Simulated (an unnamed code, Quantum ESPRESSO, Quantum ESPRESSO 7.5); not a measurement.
## Band edges of 1T-BiSI, 1 layer under strain

Wanted: deformation of the bands of 1T-BiSI, 1 layer, driven from Python.

Method: plane-wave DFT, PBE, GBRV ultrasoft pseudopotentials (geometry by the unnamed code with PAW datasets; geometry under PBE), in Quantum ESPRESSO 7.5.

## 1. The structure

The cell holds 3 atoms: 1 I, 1 Bi and 1 S. Cell: a = 4.237 Å, b = 4.237 Å, c = 17.971 Å, α = 90.0°, β = 90.0°, γ = 120.0°. It derives from BiSI. Vacuum lies along c.

As a file:

```cif
data_structure
_symmetry_space_group_name_H-M 'P 1'
_symmetry_Int_Tables_number 1
_cell_length_a 4.2370
_cell_length_b 4.2370
_cell_length_c 17.9713
_cell_angle_alpha 90.000
_cell_angle_beta 90.000
_cell_angle_gamma 120.000
_cell_volume 279.40
loop_
_atom_site_label
_atom_site_type_symbol
_atom_site_fract_x
_atom_site_fract_y
_atom_site_fract_z
_atom_site_occupancy
I1 I 0.66667 0.33333 0.41733 1
Bi2 Bi 0.00000 0.00000 0.52023 1
S3 S 0.33333 0.66667 0.58267 1
```

This sheet is a model structure: its symmetry is held, and its stability is not tested here.

## 2. Geometry from the unnamed code

A relaxation in the unnamed code fixes the structure of this slab for the runs on it.

Input file input.yaml:

```yaml
crystal:
  lattice:
    - [4.237, 0.0, 0.0]
    - [-2.1185, 3.6693496358, 0.0]
    - [0.0, 0.0, 17.9712880088]
  atoms:
    - { symbol: I, position: [0.6666666667, 0.3333333333, 0.4173323579] }
    - { symbol: Bi, position: [0.0, 0.0, 0.5202278845] }
    - { symbol: S, position: [0.3333333333, 0.6666666667, 0.5826676421] }
kpoints:
  mp_grid: { grid: [6, 6, 1] }
hamiltonian:
  xc: pbe
scf:
  occupations: { method: fermi_dirac, width: 0.05 }
  convergence: { dr2_threshold: 1.0e-08 }
efield:
  axis: 3
  dipole_correction: true
  ramp_position: 0.97
  ramp_width: 0.04
relax:
  f_tol: 0.01
  cell: { fix: [c, alpha, beta] }
output:
  write_potential: true
  write_density: true
  volumetric_format: npy
```

Run with:

```bash
dft run input.yaml --threads 2 --pin off --max-ram 4096MiB --backend cpu --events-out ev --progress --plain --runs-dir out
```

Numbers of over 12 decimals in the logs are rounded to 6 here.

Output:

```text
Warning: relax.cell: scf.convergence.dr2_threshold = 1e-8 eV is looser than the 3e-10 eV advised for a relaxation that steers and ends on the stress (1e-10 eV for each atom of the cell: 3). What an SCF threshold leaves in a stress goes as its square root, and in the free energy as the threshold itself, and one threshold admits the most on a small cell: [figures from the program's tests cut] Set scf.convergence.dr2_threshold to 3e-10 eV or tighter. The threshold is an SCF's pass mark: one that does not reach it within its budget of iterations ends unconverged, or closes short of it on a stop that the run arms, and scf.convergence.dr2_threshold's page says what that costs each kind of run
Engine: dft, aarch64-unknown-linux-gnu
Pseudopotentials: kind: paw
Pseudopotential: I, paw, valence charge 17, recommended cutoff 420 eV (normal), I.paw
Pseudopotential: Bi, paw, valence charge 15, recommended cutoff 420 eV (normal), Bi.paw
Pseudopotential: S, paw, valence charge 6, recommended cutoff 420 eV (normal), S.paw
Functional definition: PBE
  parameter kappa = 0.804
  parameter beta = 0.066725
  exchange = pbe_x(kappa = kappa, mu = beta*pi^2/3)
  correlation = pbe_c(beta = beta)
Crystal: 3 atoms, lattice volume = 279.400 Å³
Basis set: ecut = 420 eV, 5443 PW (Γ), exchange–correlation on 60×60×250 points (8 copies of the dense FFT grid, shifted against one another)
Bands: 23, of which v1, the nominal top of the filled ones, is band 19 counted from 1 (18 counted from 0)
Symmetry: 6 space group operations
Space group: P3m1 (ITA 156), of the structure as read, at distance tolerance 6.5e-5 Å
k-points: 7 of 36 (time reversal used)
Non-local potential: I, projectors of the file, l = 0: 2, l = 1: 2, l = 2: 2, l = 3: 2
Non-local potential: Bi, projectors of the file, l = 0: 2, l = 1: 2, l = 2: 2, l = 3: 2
Non-local potential: S, projectors of the file, l = 0: 2, l = 1: 2, l = 2: 2
PAW form: soft (Blöchl's): semilocal exchange-correlation on the pseudo side does not see the compensation charge
PAW one-centre angular grid: I, 590 points (default); XC on 64 Gauss nodes
PAW one-centre angular grid: Bi, 590 points (default); XC on 64 Gauss nodes
PAW one-centre angular grid: S, 110 points (default); XC on 64 Gauss nodes
Initial density: superposition of atomic densities (neutral atoms: chi_scale 0, normalization atom), corrected by the library's trained network
Initial wavefunctions: pseudopotential atomic-orbital guess
Functional: x = pbe(κ = 0.804, μ = 0.219515), c = pbe(β = 0.066725)
SCF iter   1: F=—  HF=-20812.373503 eV  |F-HF|=—  |Δ(HF+E_count)|=         —  Δρ=1.02e-3  dr2=2.08e-2  ethr=1.77e-3  p=-0.024 e·Å  D=-1.57e-2 V/Å  ΔV_dip=0.28 eV  dr2_dipole=7.61e-3  V_vac-E_F(+/−)=5.38/5.10 eV  ⟨swp⟩=9.0  Hψ=952  notcnv=0
efield: sawtooth ramp at fractional position 0.9700 (set: `efield.ramp_position`, or a place that a band, a saddle search or an elastic batch's reference lends), width 0.0400; the density the first Hamiltonian is built on has a dipole p = -0.024 e·Å; the dipole correction subtracts the counter field D = -1.57e-2 V/Å, which shifts the + side's vacuum level by +0.28 eV against the − side's; the planar-averaged density in the ramp window peaks in size at 8.3e-6 e/Å³
preconditioner: auto → Resta (q_TF=auto, 1.957 Å⁻¹)  ε∞=2.0  [insulator: Δε(μ)=1.532 eV  Ē_g=9.225 eV  σ=0.050 eV  W_gap=1.00  n_scr=40 (ndim 8)  ℏωp=9.4 eV  f_vac=0.644  D(μ)=0.00/eV (n_scr^D=0)  ε∞_Penn≈2.0  vacuum switching on, ρ_ref=6.2e-3 e/Å³]
SCF iter   2: F=—  HF=-20812.377839 eV  |F-HF|=—  |Δ(HF+E_count)|=   4.34e-3  Δρ=1.49e-3  dr2=3.77e-2  ethr=5.46e-5  p=-0.067 e·Å  D=-4.34e-2 V/Å  ΔV_dip=0.78 eV  dr2_dipole=7.76e-3  V_vac-E_F(+/−)=5.67/4.89 eV  ⟨swp⟩=3.3  Hψ=319  notcnv=0
SCF iter   3: F=—  HF=-20812.372969 eV  |F-HF|=—  |Δ(HF+E_count)|=   4.87e-3  Δρ=3.21e-4  dr2=6.02e-4  ethr=5.46e-5  p=-0.050 e·Å  D=-3.25e-2 V/Å  ΔV_dip=0.58 eV  dr2_dipole=2.62e-4  V_vac-E_F(+/−)=5.59/5.01 eV  ⟨swp⟩=2.6  Hψ=222  notcnv=0
SCF iter   4: F=—  HF=-20812.373321 eV  |F-HF|=—  |Δ(HF+E_count)|=   3.53e-4  Δρ=1.62e-4  dr2=2.21e-4  ethr=1.59e-6  p=-0.060 e·Å  D=-3.86e-2 V/Å  ΔV_dip=0.69 eV  dr2_dipole=3.55e-6  V_vac-E_F(+/−)=5.66/4.96 eV  ⟨swp⟩=2.7  Hψ=347  notcnv=0
SCF iter   5: F=—  HF=-20812.373325 eV  |F-HF|=—  |Δ(HF+E_count)|=   4.12e-6  Δρ=6.63e-5  dr2=1.80e-5  ethr=5.82e-7  p=-0.060 e·Å  D=-3.90e-2 V/Å  ΔV_dip=0.70 eV  dr2_dipole=4.70e-8  V_vac-E_F(+/−)=5.67/4.97 eV  ⟨swp⟩=2.0  Hψ=195  notcnv=0
SCF iter   6: F=—  HF=-20812.373326 eV  |F-HF|=—  |Δ(HF+E_count)|=   1.85e-7  Δρ=1.50e-5  dr2=9.52e-7  ethr=4.74e-8  p=-0.061 e·Å  D=-3.97e-2 V/Å  ΔV_dip=0.71 eV  dr2_dipole=2.02e-8  V_vac-E_F(+/−)=5.69/4.97 eV  ⟨swp⟩=3.0  Hψ=303  notcnv=0
SCF iter   7: F=—  HF=-20812.373159 eV  |F-HF|=—  |Δ(HF+E_count)|=   1.67e-4  Δρ=4.77e-6  dr2=1.14e-7  ethr=2.51e-9  p=-0.061 e·Å  D=-3.98e-2 V/Å  ΔV_dip=0.71 eV  dr2_dipole=2.42e-10  V_vac-E_F(+/−)=5.69/4.97 eV  ⟨swp⟩=2.0  Hψ=259  notcnv=0
SCF iter   8: F=-20812.373159 eV  HF=-20812.373159 eV  |F-HF|=6.33e-9  |Δ(HF+E_count)|=   2.01e-7  Δρ=1.23e-6  dr2=4.93e-9  ethr=2.63e-11  p=-0.061 e·Å  D=-3.98e-2 V/Å  ΔV_dip=0.71 eV  dr2_dipole=4.43e-11  V_vac-E_F(+/−)=5.69/4.97 eV  ⟨swp⟩=9.0  Hψ=1236  notcnv=0
SCF 1 converged in 8 iterations: F = -20812.373159 eV  dr2 = 4.93e-9
  greatest PAW one-centre occupation: 0.999 electrons in one spin orbital (limit 2), on the I atom at site 0 (counted from 0), in its partial waves of l = 2
relax step   1: F+E_penalty+E_count = -20812.37315888 eV  Δ(F+E_penalty+E_count) = +0.000e0 eV  max|allowed force component| = 1.717e0 eV/Å  Δτ_max = 0.0000 Å  P = +2.020 GPa  Ω = 279.400 Å³  fix = [c, alpha, beta]  reactions: c +2.491 GPa  (8 SCF iters, accepted)
Crystal: 3 atoms, lattice volume = 283.515 Å³
Basis set: ecut = 420 eV, 5563 PW (Γ), exchange–correlation on 60×60×250 points (8 copies of the dense FFT grid, shifted against one another)
Initial density: handed on by an earlier stage of this run
Initial wavefunctions: those handed on with the density
iter 1 solved again at ethr=5.11e-4 eV; its pass at ethr=3.10e-3 eV (dr2=1.94e-1 eV) is discarded
SCF iter   1: F=—  HF=-20812.727704 eV  |F-HF|=—  |Δ(HF+E_count)|=         —  Δρ=3.81e-3  dr2=1.95e-1  ethr=5.11e-4  p=-0.062 e·Å  D=-3.98e-2 V/Å  ΔV_dip=0.71 eV  dr2_dipole=4.06e-2  V_vac-E_F(+/−)=5.64/4.92 eV  ⟨swp⟩=1.3  Hψ=1055  notcnv=0
[...]
SCF iter   4: F=—  HF=-20812.725684 eV  |F-HF|=—  |Δ(HF+E_count)|=   1.01e-3  Δρ=2.53e-4  dr2=1.93e-4  ethr=1.89e-5  p=-0.038 e·Å  D=-2.50e-2 V/Å  ΔV_dip=0.45 eV  dr2_dipole=1.78e-5  V_vac-E_F(+/−)=5.61/5.16 eV  ⟨swp⟩=1.3  Hψ=174  notcnv=0
SCF iter   5: F=—  HF=-20812.725686 eV  |F-HF|=—  |Δ(HF+E_count)|=   1.71e-6  Δρ=7.73e-5  dr2=1.46e-5  ethr=5.09e-7  p=-0.039 e·Å  D=-2.56e-2 V/Å  ΔV_dip=0.46 eV  dr2_dipole=4.20e-9  V_vac-E_F(+/−)=5.61/5.15 eV  ⟨swp⟩=2.3  Hψ=226  notcnv=0
SCF iter   6: F=—  HF=-20812.725627 eV  |F-HF|=—  |Δ(HF+E_count)|=   5.90e-5  Δρ=2.24e-5  dr2=1.22e-6  ethr=3.83e-8  p=-0.039 e·Å  D=-2.56e-2 V/Å  ΔV_dip=0.46 eV  dr2_dipole=2.58e-9  V_vac-E_F(+/−)=5.60/5.14 eV  ⟨swp⟩=2.0  Hψ=227  notcnv=0
SCF iter   7: F=—  HF=-20812.725462 eV  |F-HF|=—  |Δ(HF+E_count)|=   1.65e-4  Δρ=4.11e-6  dr2=3.67e-8  ethr=3.20e-9  p=-0.039 e·Å  D=-2.56e-2 V/Å  ΔV_dip=0.46 eV  dr2_dipole=1.40e-10  V_vac-E_F(+/−)=5.60/5.14 eV  ⟨swp⟩=2.0  Hψ=248  notcnv=0
SCF iter   8: F=-20812.725462 eV  HF=-20812.725462 eV  |F-HF|=3.54e-9  |Δ(HF+E_count)|=   6.32e-8  Δρ=1.06e-6  dr2=3.17e-9  ethr=2.63e-11  p=-0.039 e·Å  D=-2.56e-2 V/Å  ΔV_dip=0.46 eV  dr2_dipole=2.60e-10  V_vac-E_F(+/−)=5.60/5.14 eV  ⟨swp⟩=10.1  Hψ=1168  notcnv=0
SCF 3 converged in 8 iterations: F = -20812.725462 eV  dr2 = 3.17e-9
relax step   3: F+E_penalty+E_count = -20812.72546215 eV  Δ(F+E_penalty+E_count) = -2.966e-2 eV  max|allowed force component| = 1.074e-1 eV/Å  Δτ_max = 0.0937 Å  P = -0.096 GPa  Ω = 276.844 Å³  energy of the carried Pulay correction = +1.262e-4 eV  fix = [c, alpha, beta]  reactions: c +0.016 GPa  (8 SCF iters, accepted)
[...]
relax step   4: F+E_penalty+E_count = -20812.72732010 eV  Δ(F+E_penalty+E_count) = -1.858e-3 eV  max|allowed force component| = 2.515e-2 eV/Å  Δτ_max = 0.0135 Å  P = -0.045 GPa  Ω = 274.655 Å³  energy of the carried Pulay correction = +2.352e-4 eV  fix = [c, alpha, beta]  reactions: c -0.020 GPa  (7 SCF iters, accepted)
[...]
relax step   5: F+E_penalty+E_count = -20812.72751838 eV  Δ(F+E_penalty+E_count) = -1.983e-4 eV  max|allowed force component| = 5.392e-3 eV/Å  Δτ_max = 0.0021 Å  P = -0.005 GPa  Ω = 273.864 Å³  energy of the carried Pulay correction = +2.747e-4 eV  fix = [c, alpha, beta]  reactions: c -0.005 GPa  (6 SCF iters, accepted)
Initial wavefunctions: pseudopotential atomic-orbital guess (no wavefunctions were taken with the density)
iter 1 solved again at ethr=2.63e-6 eV; its pass at ethr=3.10e-3 eV (dr2=1.00e-3 eV) is discarded
SCF iter   1: F=—  HF=-20812.727475 eV  |F-HF|=—  |Δ(HF+E_count)|=         —  Δρ=1.34e-5  dr2=9.65e-8  ethr=2.63e-6  p=-0.035 e·Å  D=-2.31e-2 V/Å  ΔV_dip=0.41 eV  dr2_dipole=1.53e-11  V_vac-E_F(+/−)=5.54/5.13 eV  ⟨swp⟩=3.0  Hψ=1347  notcnv=0
efield: sawtooth ramp at fractional position 0.9700 (set: `efield.ramp_position`, or a place that a band, a saddle search or an elastic batch's reference lends), width 0.0400; the density the first Hamiltonian is built on has a dipole p = -0.035 e·Å; the dipole correction subtracts the counter field D = -2.31e-2 V/Å, which shifts the + side's vacuum level by +0.41 eV against the − side's; the planar-averaged density in the ramp window peaks in size at 5.7e-6 e/Å³
eigensolver tolerance schedule: the retry pair's looser diagonalisation over-reported the residual by 10371.62 of it (diagonalisation noise at an unbounded share of the residual, at the tolerance the schedule requests for it); recorded, not acted on — ethr = c·dr2/N_el stays at c = 1.0e-1
preconditioner: auto → Resta (q_TF=auto, 1.963 Å⁻¹)  ε∞=2.2  [insulator: Δε(μ)=1.966 eV  Ē_g=8.745 eV  σ=0.050 eV  W_gap=1.00  n_scr=40 (ndim 8)  ℏωp=9.5 eV  f_vac=0.616  D(μ)=0.00/eV (n_scr^D=0)  ε∞_Penn≈2.2  vacuum switching on, ρ_ref=5.5e-3 e/Å³]
SCF iter   2: F=—  HF=-20812.727250 eV  |F-HF|=—  |Δ(HF+E_count)|=   2.25e-4  Δρ=5.95e-6  dr2=1.78e-8  ethr=2.54e-10  p=-0.035 e·Å  D=-2.31e-2 V/Å  ΔV_dip=0.41 eV  dr2_dipole=1.38e-10  V_vac-E_F(+/−)=5.54/5.13 eV  ⟨swp⟩=4.0  Hψ=450  notcnv=0
SCF iter   3: F=-20812.727250 eV  HF=-20812.727250 eV  |F-HF|=3.05e-9  |Δ(HF+E_count)|=   2.06e-8  Δρ=1.47e-6  dr2=5.24e-9  ethr=2.63e-11  p=-0.035 e·Å  D=-2.31e-2 V/Å  ΔV_dip=0.41 eV  dr2_dipole=4.44e-10  V_vac-E_F(+/−)=5.54/5.13 eV  ⟨swp⟩=13.3  Hψ=1366  notcnv=0
SCF 6 converged in 3 iterations: F = -20812.727250 eV  dr2 = 5.24e-9
relax step   6: F+E_penalty+E_count = -20812.72724986 eV  Δ(F+E_penalty+E_count) = +2.685e-4 eV  max|allowed force component| = 5.385e-3 eV/Å  Δτ_max = 0.0000 Å  P = -0.005 GPa  Ω = 273.864 Å³  fix = [c, alpha, beta]  reactions: c -0.005 GPa  stress off target by 5.43e-3 GPa on what of the cell is left free  SCF on the basis re-selected at this cell (its energy is not comparable with the rows above)  (3 SCF iters)
basis re-selected at this cell: Δ(F+E_penalty+E_count) = +2.685e-4 eV, ΔP = -0.000 GPa vs the last step (what re-selecting the basis moved, of the pressure what is left beyond the Pulay correction that the steps carried, after the strain that the cell walked since its last selection, with what the two solves' SCF thresholds leave and, on support functions, any second-order correction that the steps lacked; it is no m [...]
SCF converged after 3 iterations
Free energy (F): -20812.727250 eV
Harris-Foulkes:  -20812.727250 eV  (|F-HF|=3.05e-9)
Internal energy: -20812.727250 eV  (E = F + TS)
E sigma→0 (E₀):  -20812.727250 eV
Fermi energy:    -0.876647 eV
Dipole field:    D = -0.023059 V/Å  (p = -0.034898 e·Å, saw-weighted, corrected)
Work function:   Φ+ = 5.5437 eV   Φ− = 5.1293 eV
Levels:          The Fermi level and band energies are counted from a zero that moves with the ramp; work functions are not
--- Per-component energies (eV) ---
  E_band       = -817.795010
  E_kinetic    = 594.000651
  E_local      = -16958.424831  (includes V_loc(G=0)·N_el)
  E_nonlocal   = 499.762220
  E_hartree    = 8056.397859
  E_xc         = -376.040928
  E_vxc        = -359.308832  (∫ρ·V_xc dr)
  E_paw        = -16078.648699  (= ΣΔE_a)
  E_vpaw       = -706.458620  (= ΣTr[D̂ρ^β])
  E_aug_tail   = -0.000432  (compensation charges beyond the density's cutoff)
  E_efield     = 0.000402  (sawtooth field / dipole correction)
  E_vefield    = -0.158305  (∫n·V_field dr)
  E_ewald      = 3450.226510
  E_smearing   = -0.000000  (= −TS)
  E_closure    = -0.000000  (closes the sum)
  Σ components = -20812.727250   (vs F -20812.727250, Δ=0.00e0)
--- Forces (eV/Å), atoms counted from 1 ---
  atom   1  I     -0.00000000     0.00000000     0.00465483
  atom   2  Bi    -0.00000000     0.00000000    -0.00538498
  atom   3  S      0.00000000    -0.00000000     0.00072913
  max |Σ_I F_I| component: 1.02e-6 eV/Å
--- Stress (GPa, compression-positive) ---
       -0.005429       0.000000       0.000000
        0.000000      -0.005429      -0.000000
        0.000000      -0.000000      -0.005390
  P = ⅓ Tr σ = -0.0054 GPa (-0.054 kbar)
--- Band table (eV; the first three rows and the last of 7) ---
  k-point 0: bands = [... 15 lower, -3.2460, -2.3615, -2.1529, -2.1529, 0.0495, 0.9452, 0.9452, 3.7171]
  k-point 1: bands = [... 15 lower, -3.2432, -2.8623, -2.2291, -1.9393, 0.3206, 1.3250, 1.3308, 4.0735]
  k-point 2: bands = [... 15 lower, -4.0396, -2.8595, -2.4222, -2.3633, 0.5863, 1.8611, 2.0291, 3.9808]
  k-point 6: bands = [... 15 lower, -4.6674, -2.9612, -2.9347, -2.1893, 1.7267, 1.8845, 2.0600, 5.6767]
--- Relaxed structure (5 steps of the walk, 5 accepted, 1 SCFs on fresh bases) ---
  F+E_penalty+E_count = -20812.72724986 eV   max|allowed force component| = 5.385e-3 eV/Å   (the final SCF, on the basis selected at the relaxed cell)
  cell:  # Å, volume = 273.8644 Å³
    - [4.194816, 0, 0]
    - [-2.097408, 3.632817, 0]
    - [0, 0, 17.9712880088]
  atoms:
    - { symbol: I, position: [0.666667, 0.333333, 0.401069] }
    - { symbol: Bi, position: [2.1008011987689644e-19, 4.2016023975379307e-19, 0.522546] }
    - { symbol: S, position: [0.333333, 0.666667, 0.596613] }
```

Run time: 16 s. Hardware: 2 threads of Arm Neoverse V1, shared host; peak memory 0.47 GiB.

Step by step:

```csv
step,energy less that of the first step (eV),largest force component (eV/Å),pressure (GPa),volume (Å³)
1,0.0000,1.7171,2.02,279.40
2,-0.3226,0.3240,0.19,283.51
3,-0.3523,0.1074,-0.10,276.84
4,-0.3542,0.0251,-0.05,274.66
5,-0.3544,0.0054,-0.01,273.86
6*,-0.3541,0.0054,-0.01,273.86
```

Relaxation steps marked * repeat the geometry before them on a plane-wave basis chosen anew for their cell, so energy and pressure can jump there.

Forces are held to the 6 operations that the run works with; a distortion that breaks them can't arise in this run.

```csv
cell as run,before,after,change
a (Å),4.237,4.195,-1.0 %
b (Å),4.237,4.195,-1.0 %
```

The atoms that moved most (Å, along periodic axes as changes of fractional coordinates times the final cell, across vacuum about the mean position):

```csv
atom,dx,dy,dz,length
I1,0.000,0.000,-0.292,0.292
S3,0.000,0.000,0.251,0.251
Bi2,0.000,0.000,0.042,0.042
```

Final coordinates:

```cif
data_structure
_symmetry_space_group_name_H-M 'P 1'
_symmetry_Int_Tables_number 1
_cell_length_a 4.1948
_cell_length_b 4.1948
_cell_length_c 17.9713
_cell_angle_alpha 90.000
_cell_angle_beta 90.000
_cell_angle_gamma 120.000
_cell_volume 273.86
loop_
_atom_site_label
_atom_site_type_symbol
_atom_site_fract_x
_atom_site_fract_y
_atom_site_fract_z
_atom_site_occupancy
I1 I 0.66667 0.33333 0.40107 1
Bi2 Bi 0.00000 0.00000 0.52255 1
S3 S 0.33333 0.66667 0.59661 1
```

This step gave:

- free energy: -20812.7272 eV
- Fermi energy: -0.8766 eV
- gap by band count: 1.965 eV
- symmetry operations: 6
- dipole along the normal: -0.03490 e·Å
- vacuum level at the upper face over a Fermi level inside the gap: 5.544 eV
- vacuum level at the lower face over a Fermi level inside the gap: 5.129 eV

(Continued in part 2 of 2.)

[Logs are printed without paths, hosts, clocks, repeated set-up lines and the standing remarks that a program may print on its own settings, such as how far it seeks lower states.]

[Hosts, paths, dates, database ids (printed as entryN), source tags and the programs' standing remarks are cut or masked in the printed files.]

[Maps of the electrostatic potential energy from the unnamed code leave out the sawtooth potential of an applied field or a dipole correction, so their vacuum need not be flat; planar profiles and work functions include it.]
